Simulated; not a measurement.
**The ZrSi2N4 monolayer under a gate**

How does the ZrSi2N4 monolayer take up charge from its gate?

Calculated with an electronic-structure code; plane-wave DFT, PBE-D3(BJ), built-in PAW, in the first sound run; inputs show where later runs differ.

### 1. Set-up

The cell holds 7 atoms: 4 N, 2 Si and 1 Zr. Cell: a = 2.920 Å, b = 2.920 Å, c = 45.964 Å, α = 90.0°, β = 90.0°, γ = 120.0°. Vacuum lies along c.

As a file:

```cif
data_structure
_symmetry_space_group_name_H-M 'P 1'
_symmetry_Int_Tables_number 1
_cell_length_a 2.9200
_cell_length_b 2.9200
_cell_length_c 45.9642
_cell_angle_alpha 90.000
_cell_angle_beta 90.000
_cell_angle_gamma 120.000
_cell_volume 339.40
loop_
_atom_site_label
_atom_site_type_symbol
_atom_site_fract_x
_atom_site_fract_y
_atom_site_fract_z
_atom_site_occupancy
N1 N 0.00000 0.00000 0.41880 1
Si2 Si 0.33333 0.66667 0.42902 1
N3 N 0.33333 0.66667 0.46709 1
Zr4 Zr 0.00000 0.00000 0.50000 1
N5 N 0.33333 0.66667 0.53291 1
Si6 Si 0.33333 0.66667 0.57098 1
N7 N 0.00000 0.00000 0.58120 1
```

### 2. Relaxation

The starting cell is a guess, so the in-plane lattice and the atoms are relaxed first, with the slab cut off from its images along the normal.

input.yaml

```yaml
crystal:
  lattice:
    - [2.92, 0.0, 0.0]
    - [-1.46, 2.5287941791, 0.0]
    - [0.0, 0.0, 45.9641524286]
  atoms:
    - { symbol: "N", position: [0.0, 0.0, 0.4188046332] }
    - { symbol: Si, position: [0.3333333333, 0.6666666667, 0.4290176418] }
    - { symbol: "N", position: [0.3333333333, 0.6666666667, 0.4670907903] }
    - { symbol: Zr, position: [0.0, 0.0, 0.5] }
    - { symbol: "N", position: [0.3333333333, 0.6666666667, 0.5329092097] }
    - { symbol: Si, position: [0.3333333333, 0.6666666667, 0.5709823582] }
    - { symbol: "N", position: [0.0, 0.0, 0.5811953668] }
  periodic: [true, true, false]
kpoints:
  mp_grid: { grid: [12, 12, 1] }
hamiltonian:
  xc: pbe
  dispersion: d3bj
scf:
  occupations: { method: fermi_dirac, width: 0.05 }
  convergence: { dr2_threshold: 1.0e-09 }
relax:
  f_tol: 0.004
  max_steps: 90
  cell: {}
output:
  write_potential: true
  write_density: true
  volumetric_format: npy
```

Launch:

```
$ dft run input.yaml --threads 4 --pin off --max-ram 16384MiB --backend cpu --events-out ev --progress --plain --runs-dir out
```

Numbers of over 12 decimals in the logs are rounded to 6 here.

What it wrote:

```text
Warning: relax.cell: scf.convergence.dr2_threshold = 1e-9 eV is looser than the 2.2951074002e-10 eV advised for a relaxation that steers and ends on the stress (1e-10 eV for each atom of the cell: 7, times the square of relax.cell.stress_2d_tol = 0.05 N/m over 17.5 Å (the atoms' height at the walk's start and 5 Å past either face), 2.863e-2 GPa, over a crystal's default 0.05). What an SCF threshold leaves in a stress goes as its square root, and in the free energy as the threshold itself, and one threshold admits the most on a small cell: [figures from the program's tests cut] Set scf.convergence.dr2_threshold to 2.2951074002e-10 eV or tighter. [rest of the remark cut]
Engine: dft, x86_64-unknown-linux-gnu
Pseudopotentials: kind: paw
Pseudopotential: N, paw, valence charge 5, recommended cutoff 420 eV (normal), N.paw
Pseudopotential: Si, paw, valence charge 4, recommended cutoff 420 eV (normal), Si.paw
Pseudopotential: Zr, paw, valence charge 12, recommended cutoff 420 eV (normal), Zr.paw
Functional definition: PBE
  parameter kappa = 0.804
  parameter beta = 0.066725
  exchange = pbe_x(kappa = kappa, mu = beta*pi^2/3)
  correlation = pbe_c(beta = beta)
Crystal: 7 atoms, lattice volume = 339.403 Å³
Basis set: ecut = 420 eV, 6573 PW (Γ), exchange–correlation on 40×40×640 points (8 copies of the dense FFT grid, shifted against one another)
Bands: 27, of which v1, the nominal top of the filled ones, is band 20 counted from 1 (19 counted from 0)
Symmetry: 12 space group operations
Space group: P-6m2 (ITA 187), of the structure as read, at distance tolerance 7.0e-5 Å
k-points: 19 of 144 (time reversal used)
Non-local potential: N, projectors of the file, l = 0: 2, l = 1: 2, l = 2: 1
Non-local potential: Si, projectors of the file, l = 0: 2, l = 1: 2, l = 2: 2
Non-local potential: Zr, projectors of the file, l = 0: 3, l = 1: 2, l = 2: 2, l = 3: 2
PAW form: soft (Blöchl's): semilocal exchange-correlation on the pseudo side does not see the compensation charge
PAW one-centre angular grid: N, 110 points (default); XC on 64 Gauss nodes
PAW one-centre angular grid: Si, 110 points (default); XC on 64 Gauss nodes
PAW one-centre angular grid: Zr, 590 points (default); XC on 64 Gauss nodes
Initial density: superposition of atomic densities (neutral atoms: chi_scale 0, normalization atom), corrected by the library's trained network
Initial wavefunctions: pseudopotential atomic-orbital guess
Functional: x = pbe(κ = 0.804, μ = 0.219515), c = pbe(β = 0.066725)
SCF iter   1: F=—  HF=-6998.461379 eV  |F-HF|=—  |Δ(HF+E_count)|=         —  Δρ=5.66e-3  dr2=1.16e-1  ethr=1.77e-3  ⟨swp⟩=12.8  Hψ=4410  notcnv=0  defer=7
preconditioner: auto → LDOS  [insulator: Δε(μ)=0.227 eV  Ē_g=11.352 eV  σ=0.050 eV  W_gap=0.81  n_scr=26 (ndim 8)  ℏωp=11.4 eV  f_vac=0.759  D(μ)=0.28/eV (n_scr^D=4)  ε∞_Penn≈2.0  β→1.0]
SCF iter   2: F=—  HF=-6998.525731 eV  |F-HF|=—  |Δ(HF+E_count)|=   6.44e-2  Δρ=1.03e-2  dr2=6.05e-1  ethr=2.91e-4  ⟨swp⟩=4.8  Hψ=1478  notcnv=0  defer=33  recentre
SCF iter   3: F=—  HF=-6998.453091 eV  |F-HF|=—  |Δ(HF+E_count)|=   7.26e-2  Δρ=2.78e-3  dr2=3.14e-2  ethr=2.91e-4  ⟨swp⟩=3.9  Hψ=949  notcnv=0  defer=33
SCF iter   4: F=—  HF=-6998.452227 eV  |F-HF|=—  |Δ(HF+E_count)|=   8.64e-4  Δρ=5.28e-4  dr2=2.91e-3  ethr=7.84e-5  ⟨swp⟩=3.2  Hψ=1065  notcnv=0  defer=33
SCF iter   5: F=—  HF=-6998.452122 eV  |F-HF|=—  |Δ(HF+E_count)|=   1.05e-4  Δρ=2.25e-4  dr2=1.66e-4  ethr=7.26e-6  ⟨swp⟩=3.5  Hψ=1116  notcnv=0  defer=33
SCF iter   6: F=—  HF=-6998.452201 eV  |F-HF|=—  |Δ(HF+E_count)|=   7.87e-5  Δρ=8.59e-5  dr2=2.03e-5  ethr=4.15e-7  ⟨swp⟩=3.3  Hψ=1140  notcnv=0  defer=33
SCF iter   7: F=—  HF=-6998.452086 eV  |F-HF|=—  |Δ(HF+E_count)|=   1.15e-4  Δρ=3.25e-5  dr2=5.20e-6  ethr=5.08e-8  ⟨swp⟩=3.1  Hψ=1080  notcnv=0  defer=33
SCF iter   8: F=—  HF=-6998.452089 eV  |F-HF|=—  |Δ(HF+E_count)|=   3.42e-6  Δρ=8.52e-6  dr2=2.13e-7  ethr=1.30e-8  ⟨swp⟩=3.3  Hψ=930  notcnv=0  defer=33
SCF iter   9: F=—  HF=-6998.452143 eV  |F-HF|=—  |Δ(HF+E_count)|=   5.37e-5  Δρ=2.18e-6  dr2=1.24e-8  ethr=5.32e-10  ⟨swp⟩=3.7  Hψ=1245  notcnv=0  defer=33
SCF iter  10: F=—  HF=-6998.452143 eV  |F-HF|=—  |Δ(HF+E_count)|=   1.54e-8  Δρ=7.79e-7  dr2=1.66e-9  ethr=3.11e-11  ⟨swp⟩=3.7  Hψ=1207  notcnv=0  defer=33
SCF iter  11: F=-6998.452143 eV  HF=-6998.452143 eV  |F-HF|=1.20e-9  |Δ(HF+E_count)|=   4.45e-8  Δρ=2.48e-7  dr2=2.06e-10  ethr=2.50e-12  ⟨swp⟩=12.8  Hψ=4388  notcnv=0
SCF 1 converged in 11 iterations: F = -6998.452143 eV  dr2 = 2.06e-10
  greatest PAW one-centre occupation: 0.996 electrons in one spin orbital (limit 2), on the Zr atom at site 3 (counted from 0), in its partial waves of l = 0
relax step   1: F+E_penalty+E_count = -6998.45214305 eV  Δ(F+E_penalty+E_count) = +0.000e0 eV  max|allowed force component| = 3.462e0 eV/Å  Δτ_max = 0.0000 Å  P = +16.971 N/m  Ω = 339.403 Å³  fix = [c, alpha, beta]  reactions: c +0.000 N/m  (11 SCF iters, accepted)
Crystal: 7 atoms, lattice volume = 348.194 Å³
Basis set: ecut = 420 eV, 6681 PW (Γ), exchange–correlation on 40×40×640 points (8 copies of the dense FFT grid, shifted against one another)
Initial density: handed on by an earlier stage of this run
Initial wavefunctions: those handed on with the density
SCF iter   1: F=—  HF=-6999.936760 eV  |F-HF|=—  |Δ(HF+E_count)|=         —  Δρ=1.71e-2  dr2=1.31e0  ethr=3.10e-3  ⟨swp⟩=14.7  Hψ=3727  notcnv=0  defer=4
preconditioner: auto → Resta (q_TF=auto, 1.902 Å⁻¹)  ε∞=1.9  [insulator: Δε(μ)=0.895 eV  Ē_g=11.683 eV  σ=0.050 eV  W_gap=1.00  n_scr=26 (ndim 8)  ℏωp=11.3 eV  f_vac=0.772  D(μ)=0.00/eV (n_scr^D=0)  ε∞_Penn≈1.9  vacuum switching on, ρ_ref=9.9e-3 e/Å³]
SCF iter   2: F=—  HF=-6999.704588 eV  |F-HF|=—  |Δ(HF+E_count)|=   2.32e-1  Δρ=7.40e-3  dr2=3.71e-1  ethr=3.10e-3  ⟨swp⟩=5.0  Hψ=1295  notcnv=0  defer=24
SCF iter   3: F=—  HF=-6999.655388 eV  |F-HF|=—  |Δ(HF+E_count)|=   4.92e-2  Δρ=5.08e-3  dr2=8.06e-2  ethr=9.27e-4  ⟨swp⟩=5.5  Hψ=1374  notcnv=0  defer=25
SCF iter   4: F=—  HF=-6999.649137 eV  |F-HF|=—  |Δ(HF+E_count)|=   6.25e-3  Δρ=2.77e-3  dr2=1.97e-2  ethr=2.02e-4  ⟨swp⟩=4.1  Hψ=1200  notcnv=0  defer=25
SCF iter   5: F=—  HF=-6999.646576 eV  |F-HF|=—  |Δ(HF+E_count)|=   2.56e-3  Δρ=7.81e-4  dr2=1.34e-3  ethr=4.93e-5  ⟨swp⟩=3.1  Hψ=1119  notcnv=0  defer=25
SCF iter   6: F=—  HF=-6999.646787 eV  |F-HF|=—  |Δ(HF+E_count)|=   2.11e-4  Δρ=2.39e-4  dr2=1.48e-4  ethr=3.35e-6  ⟨swp⟩=3.4  Hψ=1133  notcnv=0  defer=25
SCF iter   7: F=—  HF=-6999.646817 eV  |F-HF|=—  |Δ(HF+E_count)|=   2.93e-5  Δρ=5.65e-5  dr2=6.23e-6  ethr=3.70e-7  ⟨swp⟩=3.4  Hψ=1081  notcnv=0  defer=25
[...]
relax step   5: F+E_penalty+E_count = -6999.84258943 eV  Δ(F+E_penalty+E_count) = -1.483e-3 eV  max|allowed force component| = 1.321e-2 eV/Å  Δτ_max = 0.0051 Å  P = -0.032 N/m  Ω = 364.711 Å³  energy of the carried Pulay correction = -1.566e-2 eV  fix = [c, alpha, beta]  reactions: c +0.000 N/m  (8 SCF iters, accepted)
relax step   6: F+E_penalty+E_count = -6999.84262583 eV  Δ(F+E_penalty+E_count) = -3.640e-5 eV  max|allowed force component| = 1.372e-4 eV/Å  Δτ_max = 0.0003 Å  P = -0.002 N/m  Ω = 364.663 Å³  energy of the carried Pulay correction = -1.563e-2 eV  fix = [c, alpha, beta]  reactions: c +0.000 N/m  (6 SCF iters, accepted)
relax step   7: F+E_penalty+E_count = -6999.86775989 eV  Δ(F+E_penalty+E_count) = -2.513e-2 eV  max|allowed force component| = 1.747e-3 eV/Å  Δτ_max = 0.0000 Å  P = +0.589 N/m  Ω = 364.663 Å³  fix = [c, alpha, beta]  reactions: c +0.000 N/m  stress off target by 5.89e-1 N/m on what of the cell is left free  SCF on the basis re-selected at this cell (its energy is not comparable with the rows above)  (7 SCF iters)
relax step   8: F+E_penalty+E_count = -6999.86761840 eV  Δ(F+E_penalty+E_count) = +1.415e-4 eV  max|allowed force component| = 2.465e-3 eV/Å  Δτ_max = 0.0020 Å  P = +0.046 N/m  Ω = 365.386 Å³  energy of the carried Pulay correction = -4.532e-4 eV  fix = [c, alpha, beta]  reactions: c +0.000 N/m  (8 SCF iters, accepted)
relax step   9: F+E_penalty+E_count = -6999.86808256 eV  Δ(F+E_penalty+E_count) = -4.642e-4 eV  max|allowed force component| = 2.470e-3 eV/Å  Δτ_max = 0.0000 Å  P = +0.050 N/m  Ω = 365.386 Å³  fix = [c, alpha, beta]  reactions: c +0.000 N/m  stress off target by 5.02e-2 N/m on what of the cell is left free  SCF on the basis re-selected at this cell (its energy is not comparable with the rows above)  (5 SCF iters)
relax step  10: F+E_penalty+E_count = -6999.86804515 eV  Δ(F+E_penalty+E_count) = +3.741e-5 eV  max|allowed force component| = 1.836e-5 eV/Å  Δτ_max = 0.0001 Å  P = +0.001 N/m  Ω = 365.451 Å³  energy of the carried Pulay correction = -3.991e-5 eV  fix = [c, alpha, beta]  reactions: c +0.000 N/m  (5 SCF iters, accepted)
iter 1 solved again at ethr=3.63e-7 eV; its pass at ethr=3.10e-3 eV (dr2=1.45e-4 eV) is discarded
SCF iter   1: F=—  HF=-6999.867881 eV  |F-HF|=—  |Δ(HF+E_count)|=         —  Δρ=2.52e-6  dr2=1.19e-8  ethr=3.63e-7  ⟨swp⟩=6.6  Hψ=7189  notcnv=0
eigensolver tolerance schedule: the retry pair's looser diagonalisation over-reported the residual by 12230.64 of it (diagonalisation noise at an unbounded share of the residual, at the tolerance the schedule requests for it); recorded, not acted on — ethr = c·dr2/N_el stays at c = 1.0e-1
preconditioner: auto → Resta (q_TF=auto, 1.887 Å⁻¹)  ε∞=1.9  [insulator: Δε(μ)=1.291 eV  Ē_g=11.603 eV  σ=0.050 eV  W_gap=1.00  n_scr=26 (ndim 8)  ℏωp=11.0 eV  f_vac=0.770  D(μ)=0.00/eV (n_scr^D=0)  ε∞_Penn≈1.9  vacuum switching on, ρ_ref=9.8e-3 e/Å³]
SCF iter   2: F=—  HF=-6999.868089 eV  |F-HF|=—  |Δ(HF+E_count)|=   2.08e-4  Δρ=1.59e-6  dr2=8.75e-9  ethr=2.97e-11  ⟨swp⟩=6.5  Hψ=2221  notcnv=0
SCF iter   3: F=—  HF=-6999.868089 eV  |F-HF|=—  |Δ(HF+E_count)|=   1.40e-9  Δρ=8.53e-7  dr2=1.26e-9  ethr=2.19e-11  ⟨swp⟩=2.9  Hψ=816  notcnv=0
SCF iter   4: F=-6999.868089 eV  HF=-6999.868089 eV  |F-HF|=2.30e-10  |Δ(HF+E_count)|=  2.27e-11  Δρ=6.08e-7  dr2=6.29e-10  ethr=2.50e-12  ⟨swp⟩=19.2  Hψ=5036  notcnv=0
SCF 11 converged in 4 iterations: F = -6999.868089 eV  dr2 = 6.29e-10
relax step  11: F+E_penalty+E_count = -6999.86808945 eV  Δ(F+E_penalty+E_count) = -4.430e-5 eV  max|allowed force component| = 5.289e-5 eV/Å  Δτ_max = 0.0000 Å  P = +0.001 N/m  Ω = 365.451 Å³  fix = [c, alpha, beta]  reactions: c +0.000 N/m  stress off target by 1.00e-3 N/m on what of the cell is left free  SCF on the basis re-selected at this cell (its energy is not comparable with the rows above)  (4 SCF iters)
basis re-selected at this cell: Δ(F+E_penalty+E_count) = -4.430e-5 eV, ΔP = +0.000 N/m vs the last step (what re-selecting the basis moved, of the pressure what is left beyond the Pulay correction that the steps carried, after the strain that the cell walked since its last selection, with what the two solves' SCF thresholds leave and, on support functions, any second-order correction that the steps lacked; it is no m [...]
WARN: The output density's exchange-correlation potential varies sharply where the density is thin. Do not read a vacuum level from v_tot or v_xc, or from such a field of the output density. On a cell that repeats whose density bears no net charge and no dipole along the vacuum's axis use v_es (v_loc + v_h of the components); under efield.dipole_correction with no amplitude use v_es + v_field, which holds any externa [...]
SCF converged after 4 iterations
Free energy (F): -6999.868089 eV
Harris-Foulkes:  -6999.868089 eV  (|F-HF|=2.30e-10)
Internal energy: -6999.868089 eV  (E = F + TS)
E sigma→0 (E₀):  -6999.868089 eV
Entropy (-TS):   -0.000001 eV (-0.000 meV/atom)
Fermi energy:    -5.618454 eV
--- Per-component energies (eV) ---
  E_band       = -706.261669
  E_kinetic    = 959.077727
  E_local      = -161844.064892  (includes V_loc(G=0)·N_el)
  E_nonlocal   = 306.081654
  E_hartree    = 80316.510449
  E_xc         = -518.876723
  E_vxc        = -598.734166  (∫ρ·V_xc dr)
  E_paw        = -4488.644578  (= ΣΔE_a)
  E_vpaw       = -161.642512  (= ΣTr[D̂ρ^β])
  E_aug_tail   = 0.000429  (compensation charges beyond the density's cutoff)
  E_ewald      = 78271.779146
  E_disp       = -1.731301  (pairwise vdW)
  E_smearing   = -0.000001  (= −TS)
  E_closure    = -0.000000  (closes the sum)
  Σ components = -6999.868089   (vs F -6999.868089, Δ=0.00e0)
--- Forces (eV/Å), atoms counted from 1 ---
  atom   1  N      0.00000000    -0.00000000     0.00001144
  atom   2  Si    -0.00000000     0.00000000     0.00002015
  atom   3  N     -0.00000000    -0.00000000    -0.00005289
  atom   4  Zr    -0.00000000    -0.00000000     0.00000000
  atom   5  N     -0.00000000    -0.00000000     0.00005289
  atom   6  Si    -0.00000000     0.00000000    -0.00002015
  atom   7  N      0.00000000    -0.00000000    -0.00001144
  max |Σ_I F_I| component: 2.59e-16 eV/Å
--- 2D stress c σ (N/m, compression-positive) ---
        0.001000       0.000000       0.000000
        0.000000       0.001000       0.000000
        0.000000       0.000000       0.000000
  P = ½ c Tr σ = 0.0010 N/m
--- Band table (eV; the first three rows and the last of 19) ---
  k-point 0: bands = [... 16 lower, -8.4557, -7.2998, -7.2813, -7.2813, -4.1071, -2.2309, -1.9791, -1.3085, ... 3 higher]
  k-point 1: bands = [... 16 lower, -8.3394, -7.4717, -7.3907, -7.1143, -4.0613, -2.2157, -1.9966, -1.2654, ... 3 higher]
  k-point 2: bands = [... 16 lower, -8.0209, -7.6726, -7.6694, -7.1285, -4.3550, -2.0869, -1.6614, -1.1271, ... 3 higher]
  k-point 18: bands = [... 16 lower, -8.9584, -8.6657, -6.9490, -6.1970, -4.3583, -1.5370, -0.8491, 0.4125, ... 3 higher]
  the weakly bound empty levels are not read free of the cell's end (no_gap_told)
--- Relaxed structure (8 steps of the walk, 8 accepted, 3 SCFs on fresh bases) ---
  F+E_penalty+E_count = -6999.86808945 eV   max|allowed force component| = 5.289e-5 eV/Å   (the final SCF, on the basis selected at the relaxed cell)
  cell:  # Å, volume = 365.4505 Å³
    - [3.029977, 0, 0.0]
    - [-1.514989, 2.624037, 0.0]
    - [0.0, 0.0, 45.9641524286]
  atoms:
    - { symbol: N, position: [1.0573552618554987e-17, -5.135725556199064e-17, 0.424357] }
    - { symbol: Si, position: [0.333333, 0.666667, 0.434753] }
    - { symbol: N, position: [0.333333, 0.666667, 0.472543] }
    - { symbol: Zr, position: [1.0573552618554987e-17, -5.135725556199064e-17, 0.500000] }
    - { symbol: N, position: [0.333333, 0.666667, 0.527457] }
    - { symbol: Si, position: [0.333333, 0.666667, 0.565247] }
    - { symbol: N, position: [1.0573552618554987e-17, -5.135725556199064e-17, 0.575643] }
```

It took 87 s on 4 threads of Intel Xeon Platinum 8259CL at 2.50GHz (Skylake/Cascade Lake), shared host; peak memory 0.84 GiB; 5.5 min of CPU time.

Relaxation path:

```tsv
step	energy less that of the first step (eV)	largest force component (eV/Å)	volume (Å³)
1	0.0000	3.4622	339.40
2	-1.1945	0.8549	348.19
3	-1.3735	0.6773	362.06
4	-1.3890	0.2122	364.66
5	-1.3904	0.0132	364.71
6	-1.3905	0.0001	364.66
7*	-1.4156	0.0017	364.66
8	-1.4155	0.0025	365.39
9*	-1.4159	0.0025	365.39
10	-1.4159	0.0000	365.45
11*	-1.4159	0.0001	365.45
```

Relaxation steps marked * repeat the geometry before them on a plane-wave basis chosen anew for their cell, so energy and pressure can jump there.

Forces are held to the 12 operations that the run works with; a distortion that breaks them can't arise in this run.

```tsv
cell as run	before	after	change
a (Å)	2.920	3.030	+3.8 %
b (Å)	2.920	3.030	+3.8 %
```

The atoms that moved most (Å, along periodic axes as changes of fractional coordinates times the final cell, across vacuum about the mean position):

```tsv
atom	dx	dy	dz	length
Si6	0.000	0.000	-0.264	0.264
Si2	0.000	0.000	0.264	0.264
N7	0.000	0.000	-0.255	0.255
N1	0.000	0.000	0.255	0.255
N5	0.000	0.000	-0.251	0.251
N3	0.000	0.000	0.251	0.251
```

Final coordinates:

```xyz
7
Lattice="3.0300 0.0000 0.0000 -1.5150 2.6240 0.0000 0.0000 0.0000 45.9642" Properties=species:S:1:pos:R:3
N     0.0000    0.0000   19.5052
Si    0.0000    1.7494   19.9831
N     0.0000    1.7494   21.7200
Zr    0.0000    0.0000   22.9821
N     0.0000    1.7494   24.2441
Si    0.0000    1.7494   25.9811
N     0.0000    0.0000   26.4589
```

The lattice constant a goes from 2.920 to 3.030 Å.

(Part 1 of 3 ends here.)

[Logs are printed without paths, hosts, clocks, repeated set-up lines and the standing remarks that a program may print on its own settings, such as how far it seeks lower states.]

[Hosts, paths, dates, database ids (printed as entryN), source tags and the programs' standing remarks are cut or masked in the printed files.]

[Maps of the electrostatic potential energy from the program leave out the sawtooth potential of an applied field or a dipole correction, so their vacuum need not be flat; planar profiles and work functions include it.]
